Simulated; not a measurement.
## Si_Ga in GaN (F-43m), charge +1

Aim: the structure, spin and electronic states of Si_Ga in GaN (F-43m) with charge +1. The model is a cell of 54 host atoms with 1 Ga taken out and 1 Si put in.

Calculated with an electronic-structure code; plane-wave PAW DFT, r2SCAN and HSE06; relaxation and single points of a defect supercell at fixed charge in a uniform background.

## Step 1: Starting point

The cell holds 54 atoms: 26 Ga, 27 N and 1 Si. Its edges and angles: a = 9.542 Å, b = 9.542 Å, c = 9.542 Å, α = 60.0°, β = 60.0°, γ = 60.0°. It derives from GaN (space group F-43m). Nearest the centre at fractional (0.333, 0.667, 0.667): Si35 at 0.00 Å, N36 at 1.95 Å, N34 at 1.95 Å, N30 at 1.95 Å, N18 at 1.95 Å, Ga5 at 3.18 Å, Ga13 at 3.18 Å, Ga17 at 3.18 Å. The cell carries charge +1.

Structure file:

```xyz
54
Lattice="0.0000 6.7473 6.7473 6.7473 0.0000 6.7473 6.7473 6.7473 0.0000" Properties=species:S:1:pos:R:3 pbc="T T T"
Ga    0.0000    0.0000    0.0000
N     1.1245    1.1245    1.1245
Ga    2.2491    2.2491    0.0000
N     3.3736    3.3736    1.1245
Ga    4.4982    4.4982    0.0000
N     5.6227    5.6227    1.1245
Ga    2.2491    0.0000    2.2491
N     3.3736    1.1245    3.3736
Ga    4.4981    2.2491    2.2491
N     5.6228    3.3736    3.3736
Ga    6.7473    4.4982    2.2491
N     7.8719    5.6227    3.3736
Ga    4.4982    0.0000    4.4982
N     5.6227    1.1245    5.6227
Ga    6.7473    2.2491    4.4982
N     7.8719    3.3736    5.6227
Ga    8.9964    4.4982    4.4982
N    10.1209    5.6227    5.6227
Ga    0.0000    2.2491    2.2491
N     1.1245    3.3736    3.3736
Ga    2.2491    4.4981    2.2491
N     3.3736    5.6228    3.3736
Ga    4.4982    6.7473    2.2491
N     5.6227    7.8719    3.3736
Ga    2.2491    2.2491    4.4981
N     3.3736    3.3736    5.6228
Ga    4.4981    4.4981    4.4981
N     5.6228    5.6228    5.6228
Ga    6.7473    6.7473    4.4981
N     7.8719    7.8719    5.6228
Ga    4.4982    2.2491    6.7473
N     5.6227    3.3736    7.8719
Ga    6.7473    4.4981    6.7473
N     7.8719    5.6228    7.8719
Si    8.9964    6.7473    6.7473
N    10.1209    7.8719    7.8719
Ga    0.0000    4.4982    4.4982
N     1.1245    5.6227    5.6227
Ga    2.2491    6.7473    4.4982
N     3.3736    7.8719    5.6227
Ga    4.4982    8.9964    4.4982
N     5.6227   10.1209    5.6227
Ga    2.2491    4.4982    6.7473
N     3.3736    5.6227    7.8719
Ga    4.4981    6.7473    6.7473
N     5.6228    7.8719    7.8719
Ga    6.7473    8.9964    6.7473
N     7.8719   10.1209    7.8719
Ga    4.4982    4.4982    8.9964
N     5.6227    5.6227   10.1209
Ga    6.7473    6.7473    8.9964
N     7.8719    7.8719   10.1209
Ga    8.9964    8.9964    8.9964
N    10.1209   10.1209   10.1209
```

The host's dielectric constants go in as inputs: 6.00 for the electrons alone, 10.56 with the ions, computed on the host (DFPT, PBEsol).

The cell's shortest repeat is 9.5 Å.

## Step 2: Geometry, r2SCAN

Random displacements of about 0.05 Å break the site symmetry at the start, so that the relaxation can reach a distorted minimum if there is one. Forces are taken on a 2×2×2 shifted mesh. The cell holds 1 electron fewer than the neutral one, with a uniform background that keeps it neutral on the whole.

Input file qp1.relax/input.yaml:

```yaml
crystal:
  lattice:
    - [0.0, 2.24909695, 2.24909695]
    - [2.24909695, 0.0, 2.24909695]
    - [2.24909695, 2.24909695, 0.0]
  atoms:
    - { symbol: Ga, position: [0.0, 0.0, 0.0] }
    - { symbol: "N", position: [0.25, 0.25, 0.25] }
  supercell: [3, 3, 3]
  defects: [{ substitution: { at: 34, symbol: Si } }]
total_charge: 1
basis:
  ecutwfc: 500
  xc_grid: 2
hamiltonian:
  xc: r2scan
  pseudopotentials: { kind: paw, paw: { folder: soft_1 } }
kpoints:
  mp_grid: { grid: [2, 2, 2], shift: [0.5, 0.5, 0.5] }
scf:
  occupations: { method: fixed }
  max_iter: 60
output:
  forces: true
  charged_corrections:
    epsilon: 6.0
    static_epsilon: 10.56
    defect_position: [0.333333, 0.666667, 0.666667]
relax:
  f_tol: 0.02
  max_steps: 60
  random_displacement: { amplitude: 0.05, seed: 5163 }
checkpoint:
  write: "../qp1.relax.run"
  compress: false
  write_wavefunctions: true
  write_every: 100000
```

Command:

```sh
$ dft run input.yaml --threads 32 --pin off --max-ram 84787MiB --backend cuda --events-out ev --progress --plain --runs-dir out --max-vram 78GiB
```

Numbers of over 12 decimals in the logs are rounded to 6 here.

What it wrote:

```text
[... repeated set-up lines and file paths are left out, and long positions are rounded to six places ...]
Engine: dft, aarch64-unknown-linux-gnu
Pseudopotentials: kind: paw
Pseudopotential: Ga, paw, valence charge 13, recommended cutoff 500 eV (meta_gga), soft_1/Ga.paw
Pseudopotential: N, paw, valence charge 5, recommended cutoff 500 eV (meta_gga), soft_1/N.paw
Pseudopotential: Si, paw, valence charge 4, recommended cutoff 500 eV (meta_gga), soft_1/Si.paw
Functional definition: r2SCAN
  parameter k0 = 0.174
  parameter k1 = 0.065
  parameter a1 = 4.9479
  exchange = r2scan_x(k0 = k0, k1 = k1, a1 = a1)
  correlation = r2scan_c
[...]
Crystal: 54 atoms, lattice volume = 614.353 Å³
Basis set: ecut = 500 eV, 15593 PW (Γ), exchange–correlation on 144×144×144 points (8 copies of the dense FFT grid, shifted against one another)
Bands: 292, of which v1, the nominal top of the filled ones, is band 238 counted from 1 (237 counted from 0)
Symmetry: 1 space group operations
k-points: 4 of 8 (time reversal used)
Non-local potential: Ga, projectors of the file, l = 0: 2, l = 1: 2, l = 2: 3, l = 3: 1
Non-local potential: N, projectors of the file, l = 0: 2, l = 1: 2, l = 2: 1
Non-local potential: Si, projectors of the file, l = 0: 2, l = 1: 2, l = 2: 1
PAW form: soft (Blöchl's): semilocal exchange-correlation on the pseudo side does not see the compensation charge
PAW frozen core: Ga, regenerated for the run's functional (the file was generated under x = pbe(κ = 0.804, μ = 0.219515), c = pbe(β = 0.066725))
PAW frozen core: N, regenerated for the run's functional (the file was generated under x = pbe(κ = 0.804, μ = 0.219515), c = pbe(β = 0.066725))
PAW frozen core: Si, regenerated for the run's functional (the file was generated under x = pbe(κ = 0.804, μ = 0.219515), c = pbe(β = 0.066725))
PAW one-centre angular grid: Ga, 590 points (default); XC on 160 Gauss nodes
PAW one-centre angular grid: N, 302 points (default); XC on 160 Gauss nodes
PAW one-centre angular grid: Si, 302 points (default); XC on 160 Gauss nodes
Initial density: superposition of atomic densities (chi_scale 0.1, normalization cell, long waves kept (reshape's long-wave potential 0.10 eV rms))
Initial wavefunctions: pseudopotential atomic-orbital guess
[...]
Functional: x = r2scan, c = r2scan; τ floored in thin density (d = 2e-4 eV/Å³)
SCF iter   1: F=—  HF=-109637.575255 eV  |Δ(HF+E_count)|=         —  Δρ=1.22e-1  dr2=7.50e1  dr2_τ=7.70e0  Hψ=3225
preconditioner: auto → Resta (q_TF=auto, 2.615 Å⁻¹)  ε∞=4.3  [insulator: Δε(μ)=3.406 eV  Ē_g=17.960 eV  n_scr=168 (ndim 8)  ℏωp=32.7 eV  f_vac=0.000  ε∞_Penn≈4.3]
SCF iter   2: F=—  HF=-109620.642830 eV  |Δ(HF+E_count)|=    1.69e1  Δρ=5.34e-2  dr2=1.05e1  dr2_τ=1.05e0  Hψ=2260
[...]
SCF iter   9: F=-109620.975091 eV  HF=-109620.975091 eV  |Δ(HF+E_count)|=   2.92e-6  Δρ=1.63e-5  dr2=1.69e-6  dr2_τ=1.16e-7  Hψ=3662
SCF 1 converged in 9 iterations: F = -109620.975091 eV  dr2 = 1.69e-6
  greatest PAW one-centre occupation: 0.994 electrons in one spin orbital (limit 2), on the Ga atom at site 24 (counted from 0), in its partial waves of l = 2
relax step   1: F+E_penalty+E_count = -109620.97509065 eV  Δ(F+E_penalty+E_count) = +0.000e0 eV  max|allowed force component| = 2.901e0 eV/Å  Δτ_max = 0.0000 Å  (9 SCF iters, dr2 threshold 1.00e-5 eV, accepted)
[... the SCF cycles and remarks between the steps are left out from here to the last step ...]
relax step   2: F+E_penalty+E_count = -109622.61599991 eV  Δ(F+E_penalty+E_count) = -1.641e0 eV  max|allowed force component| = 1.702e0 eV/Å  Δτ_max = 0.0831 Å  (6 SCF iters, dr2 threshold 1.00e-4 eV, accepted)
relax step   3: F+E_penalty+E_count = -109623.23913067 eV  Δ(F+E_penalty+E_count) = -6.231e-1 eV  max|allowed force component| = 1.090e-1 eV/Å  Δτ_max = 0.0753 Å  (6 SCF iters, dr2 threshold 1.00e-4 eV, accepted)
relax step   4: F+E_penalty+E_count = -109623.24446653 eV  Δ(F+E_penalty+E_count) = -5.336e-3 eV  max|allowed force component| = 2.314e-2 eV/Å  Δτ_max = 0.0105 Å  (6 SCF iters, dr2 threshold 7.42e-7 eV, accepted)
[...]
SCF iter   1: F=—  HF=-109623.242700 eV  |Δ(HF+E_count)|=         —  Δρ=2.52e-4  dr2=1.80e-4  dr2_τ=3.24e-4  Hψ=2632
[...]
SCF iter   6: F=-109623.244712 eV  HF=-109623.244712 eV  |Δ(HF+E_count)|=   6.98e-9  Δρ=1.72e-6  dr2=1.80e-8  dr2_τ=2.74e-9  Hψ=3108
SCF 5 converged in 6 iterations: F = -109623.244712 eV  dr2 = 1.80e-8
[...]
relax step   5: F+E_penalty+E_count = -109623.24471205 eV  Δ(F+E_penalty+E_count) = -2.455e-4 eV  max|allowed force component| = 2.062e-3 eV/Å  Δτ_max = 0.0021 Å  (6 SCF iters, accepted)
[...]
NSCF: frozen V_eff on 4 k-points
the band table was solved once a step of the walk had ended and its energy, with any forces and stress, was formed, with the checks that follow a solve (5151 applications of the Hamiltonian). They found nothing against the state; [...]
[...]
iter 1 solved again at ethr=3.68e-12 eV; its pass at ethr=3.10e-3 eV (dr2=1.75e-8 eV) is discarded
SCF iter   1: F=—  HF=-109623.244712 eV  |Δ(HF+E_count)|=         —  Δρ=1.72e-6  dr2=1.80e-8  dr2_τ=2.74e-9  Hψ=4196
[...]
SCF iter   2: F=-109623.244712 eV  HF=-109623.244712 eV  |Δ(HF+E_count)|=   5.73e-9  Δρ=5.29e-7  dr2=2.07e-9  dr2_τ=4.17e-10  Hψ=3088
SCF 6 converged in 2 iterations: F = -109623.244712 eV  dr2 = 2.07e-9
[...]
NSCF: frozen V_eff on 4 k-points
the band table was solved once a step of the walk had ended and its energy, with any forces and stress, was formed, with the checks that follow a solve (3946 applications of the Hamiltonian). They found nothing against the state; [...]
SCF converged after 2 iterations
Free energy (F): -109623.244712 eV
Harris-Foulkes:  -109623.244712 eV  (|F-HF|=4.22e-10)
Internal energy: -109623.244712 eV  (E = F + TS)
E sigma→0 (E₀):  -109623.244712 eV
Fermi energy:    9.260107 eV
--- Per-component energies (eV) ---
  E_band       = -409.544875
  E_kinetic    = 6407.160792
  E_local      = -37542.204129  (includes V_loc(G=0)·N_el)
  E_nonlocal   = -1326.653582
  E_hartree    = 23692.531871
  E_xc         = -3112.702390
  E_vxc        = -3759.265199  (∫ρ·V_xc dr)
  E_paw        = -56324.532317  (= ΣΔE_a)
  E_vpaw       = -11778.316749  (= ΣTr[D̂ρ^β])
  E_aug_tail   = 0.000497  (compensation charges beyond the density's cutoff)
  E_vtau       = 204.670572  (kinetic-family band-sum trace: ∫τ·v_τ [+ j·A + Jᵃ·Aᵃ] dr)
  E_ewald      = -41398.991072
  E_core_change = -17.854382  (= ΣΔE_core)
  E_smearing   = -0.000000  (= −TS)
  E_closure    = -0.000000  (closes the sum)
  E_deformation_potential = 18.004581  (in the stress; not in F)
  Σ components = -109623.244712   (vs F -109623.244712, Δ=0.00e0)
--- Forces (eV/Å), atoms counted from 1 ---
  atom   1  Ga    -0.00001572    -0.00009353     0.00007416
  atom   2  N      0.00007433    -0.00007105    -0.00004504
  [... 2 atoms left out ...]
  atom   5  Ga    -0.00016261    -0.00022162     0.00019945
  [... 1 atom left out ...]
  [... 48 more lines of this table ...]
  max |Σ_I F_I| component: 2.94e-3 eV/Å
--- Charged-cell corrections in eV (Makov–Payne, q = +1.000 e, ε = 10.560) ---
  F (periodic)     = -109623.244712  (uncorrected; the corrections below are reported, never added to it)
  E_corr1          = +0.231646  (monopole, q²α_M/2εL)
  F Makov-Payne    = -109623.013066  (F + E_corr1; no measured alignment; for a localised charge, not one spread in a band: unchecked)
  no potential alignment in this run, which stands beside a crystal: run the host's input off dft write-host-input, and read the two finished runs by dft place-levels (neither reads a slab, a wire or a sheet, whose cell leaves a vacuum)
--- Band table (eV) ---
  k-point 0: bands = ["-7.5788", "-7.0286", "-6.7451", "-6.6127", "-6.6127", "-6.5422", "-6.5031", "-6.5031", "-6.4712", "-6.4712", [... rest cut ...]
  k-point 1: bands = ["-7.5065", "-7.0132", "-6.8540", "-6.7276", "-6.6885", "-6.5662", "-6.4939", "-6.4441", "-6.4155", "-6.3996", [... rest cut ...]
--- Relaxed structure (5 steps of the walk, 5 accepted, 0 SCFs on fresh bases) ---
  F+E_penalty+E_count = -109623.24471205 eV   max|allowed force component| = 2.062e-3 eV/Å
  atoms:
    - { symbol: Ga, position: [-0.000490, 0.000187, 0.000871] }
    - { symbol: N, position: [0.083324, 0.082999, 0.083682] }
    [... 2 atoms left out ...]
    - { symbol: Ga, position: [0.001818, 0.000655, 0.665609] }
    [... 1 atom left out ...]
  [... 48 more lines of this table ...]
```

The job ended after 7.9 s (1 × NVIDIA GB200 with 32 threads of Arm Neoverse V2, shared host; peak memory 2.2 GiB; 29 s of CPU time).

Step by step:

| step | energy less that of the first step (eV) | largest force component (eV/Å) |
| --- | --- | --- |
| 1 | 0.0000 | 2.9012 |
| 2 | -1.6409 | 1.7020 |
| 3 | -2.2640 | 0.1090 |
| 4 | -2.2694 | 0.0231 |
| 5 | -2.2696 | 0.0021 |

The atoms that moved most (Å, from the sites as typed, ahead of the random displacement, the mean shift of all atoms taken out):

| atom | dx | dy | dz | length |
| --- | --- | --- | --- | --- |
| N36 | -0.091 | -0.091 | -0.091 | 0.157 |
| N18 | -0.090 | 0.090 | 0.090 | 0.156 |
| N30 | 0.090 | -0.090 | 0.090 | 0.156 |
| N34 | 0.090 | 0.090 | -0.090 | 0.156 |
| Ga21 | 0.019 | 0.003 | -0.002 | 0.019 |
| Ga25 | 0.019 | -0.002 | 0.003 | 0.019 |
| Ga53 | -0.019 | -0.003 | -0.003 | 0.019 |
| Ga13 | -0.003 | 0.019 | 0.003 | 0.019 |

The largest force component ends at 0.0021 eV/Å, within the tolerance of 0.02 eV/Å. The energy fell by 2.27 eV, counted from the randomly displaced start.

Neighbours of Si35 at the end:

| atom | distance (Å) |
| --- | --- |
| N36 | 1.791 |
| N30 | 1.791 |
| N18 | 1.791 |
| N34 | 1.791 |
| Ga33 | 3.177 |
| Ga17 | 3.177 |
| Ga29 | 3.177 |
| Ga21 | 3.177 |
| Ga5 | 3.177 |
| Ga47 | 3.177 |
| Ga51 | 3.177 |
| Ga25 | 3.177 |
| Ga13 | 3.177 |
| Ga53 | 3.177 |
| Ga23 | 3.177 |
| Ga31 | 3.177 |

## Step 3: Levels and charges at this geometry

This run also reports how far each state near the gap is spread.

Input file qp1.semi/input.yaml:

```yaml
crystal:
  checkpoint: "../qp1.relax.run"
  host: checkpoint
total_charge: 1
basis:
  ecutwfc: 500
  xc_grid: 2
hamiltonian:
  xc: r2scan
  pseudopotentials: { kind: paw, paw: { folder: soft_1 } }
kpoints:
  mp_grid: { grid: [2, 2, 2], shift: [0.5, 0.5, 0.5] }
scf:
  occupations: { method: fixed }
  max_iter: 60
output:
  forces: true
  charged_corrections:
    epsilon: 6.0
    static_epsilon: 10.56
    defect_position: [0.333333, 0.666667, 0.666667]
  eigenvalues: true
  eigenstates: { localisation: true }
checkpoint:
  read: "../qp1.relax.run"
  write: "../qp1.semi.run"
  compress: false
  write_wavefunctions: false
  write_every: 100000
```

What it wrote:

```text
[...]
Warning: the atoms were moved onto the symmetric positions of the space group found under crystal.symmetry.tolerance 1.0e-5 (fractional; [...]
Warning: at least one further symmetry operation maps every atom of the structure, as the run holds it, onto an atom to within 2.56e-5 (fractional), and is not used: no operation is sought that the atoms, as the run holds them, miss by more than 2.00e-5, [...]
Warning: checkpoint.read: the run can stay near the saved state's solution: 32 site(s) moved relative to the saved geometry (max |Δs| = 3.528e-6 fractional); [...]
crystal.checkpoint: the structure is that of <dir>, a `relax` run, at its step 5: its result, under r2scan at a charge of 1 e; 54 atoms read, 0 with a starting moment; crystal.structure_sha256 for this input is
[...]
device memory: the entry about to start is reckoned to put 8.7 GiB on a device that reports 167.4 GiB free (of which the cap on the GPU budget leaves the run 78.0 GiB)
GPU FFT provider: cuFFT
GPU libraries: cuBLAS 13.8.1, cuFFT 12.4.0, cuSOLVER 12.3.2
GPU matrix products: emulated (plane waves: as basis.precision tells), large ones in fixed point in workspaces of 1.00 GiB
Crystal: 54 atoms, lattice volume = 614.353 Å³
Basis set: ecut = 500 eV, 15593 PW (Γ), exchange–correlation on 144×144×144 points (8 copies of the dense FFT grid, shifted against one another)
Bands: 292, of which v1, the nominal top of the filled ones, is band 238 counted from 1 (237 counted from 0)
Symmetry: 2 space group operations
[...]
k-points: 3 of 8 (time reversal used)
[...]
GPU buffer pool allocated for 373248 grid points (all kernels)
GPU transforms: local potential and band sums: pruned to the plane-wave sphere, on 72×72×72
[...]
SCF iter   1: F=—  HF=-109623.242785 eV  |Δ(HF+E_count)|=         —  Δρ=6.84e-7  dr2=3.26e-9  dr2_τ=1.46e-7  Hψ=5137
eigensolver tolerance schedule: the retry pair's looser diagonalisation over-reported the residual by 126255.46 of it (diagonalisation noise at an unbounded share of the residual, at the tolerance the schedule requests for it); [...]
[...]
SCF iter   2: F=—  HF=-109623.244712 eV  |Δ(HF+E_count)|=   1.93e-3  Δρ=5.15e-7  dr2=1.54e-9  dr2_τ=1.10e-10  Hψ=4972
SCF iter   3: F=-109623.244712 eV  HF=-109623.244712 eV  |Δ(HF+E_count)|=  7.28e-11  Δρ=2.60e-7  dr2=4.26e-10  dr2_τ=2.32e-11  Hψ=1653
SCF 1 converged in 3 iterations: F = -109623.244712 eV  dr2 = 4.26e-10
[...]
SCF converged after 3 iterations
Free energy (F): -109623.244712 eV
[...]
Internal energy: -109623.244712 eV  (E = F + TS)
E sigma→0 (E₀):  -109623.244712 eV
Fermi energy:    9.260102 eV
[...]
--- Forces (eV/Å), atoms counted from 1 ---
  atom   1  Ga    -0.00008768    -0.00014160     0.00006620
  atom   2  N      0.00006578    -0.00004790    -0.00004211
  [... 2 atoms left out ...]
  atom   5  Ga    -0.00014892    -0.00017281     0.00018239
  [... 1 atom left out ...]
  [... 48 more lines of this table ...]
  max |Σ_I F_I| component: 2.33e-3 eV/Å
--- Charged-cell corrections in eV (Makov–Payne, q = +1.000 e, ε = 6.000 of the electrons, 10.560 with the ions) ---
[...]
E_corr1          = +0.407697  (monopole, q²α_M/2εL)
  F Makov-Payne    = n/a  (the rows are of the electrons' constant alone; dft place-levels tells what screens the charge)
[...]
--- Band table (eV) ---
[...]
```

The job ended after 2.3 s (1 × NVIDIA GB200 with 32 threads; peak memory 1.4 GiB; 12 s of CPU time).

Reading the cycles: dr2 is the Hartree energy of the density residual (eV), the measure of convergence; HF is the Harris–Foulkes estimate of the energy, which meets the free energy F at convergence.

From eigenstates.tsv, first k-point; energies on the run's zero. The participation number counts the atoms that a state is spread over, of 54; bands count from 0.

| spin | band | energy (eV) | occupation | participation | largest share on | share |
| --- | --- | --- | --- | --- | --- | --- |
| both | 232 | 8.579 | 2.00 | 28.2 | N38 | 0.08 |
| both | 233 | 8.607 | 2.00 | 31.0 | N6 | 0.05 |
| both | 234 | 8.803 | 2.00 | 34.5 | N38 | 0.05 |
| both | 235 | 8.803 | 2.00 | 34.5 | N42 | 0.05 |
| both | 236 | 9.260 | 2.00 | 31.5 | N2 | 0.05 |
| both | 237 | 9.260 | 2.00 | 31.5 | N40 | 0.05 |
| both | 238 | 12.150 | 0.00 | 53.0 | N20 | 0.02 |
| both | 239 | 13.792 | 0.00 | 46.4 | Si35 | 0.04 |
| both | 240 | 13.870 | 0.00 | 45.2 | Si35 | 0.05 |
| both | 241 | 13.871 | 0.00 | 45.2 | Si35 | 0.05 |
| both | 242 | 14.011 | 0.00 | 52.0 | Ga23 | 0.03 |

Under r2SCAN at the first k-point of a 2×2×2 shifted mesh, the highest filled state is spread over 32 of 54 atoms, and the lowest empty one, 2.89 eV above it, is spread over 53 of 54 atoms.

(Part 1 of 2 ends here.)

[Logs are printed without paths, hosts, clocks, repeated set-up lines and the standing remarks that a program may print on its own settings, such as how far it seeks lower states.]

[Hosts, paths, dates, database ids (printed as entryN), source tags and the programs' standing remarks are cut or masked in the printed files.]

[A defect's name tells the site on which it was built; relaxed atoms can leave that site.]

[For some hosts the program warned that the k-mesh of the response run may be too coarse for force constants and the static dielectric constant; such warnings are not shown here.]
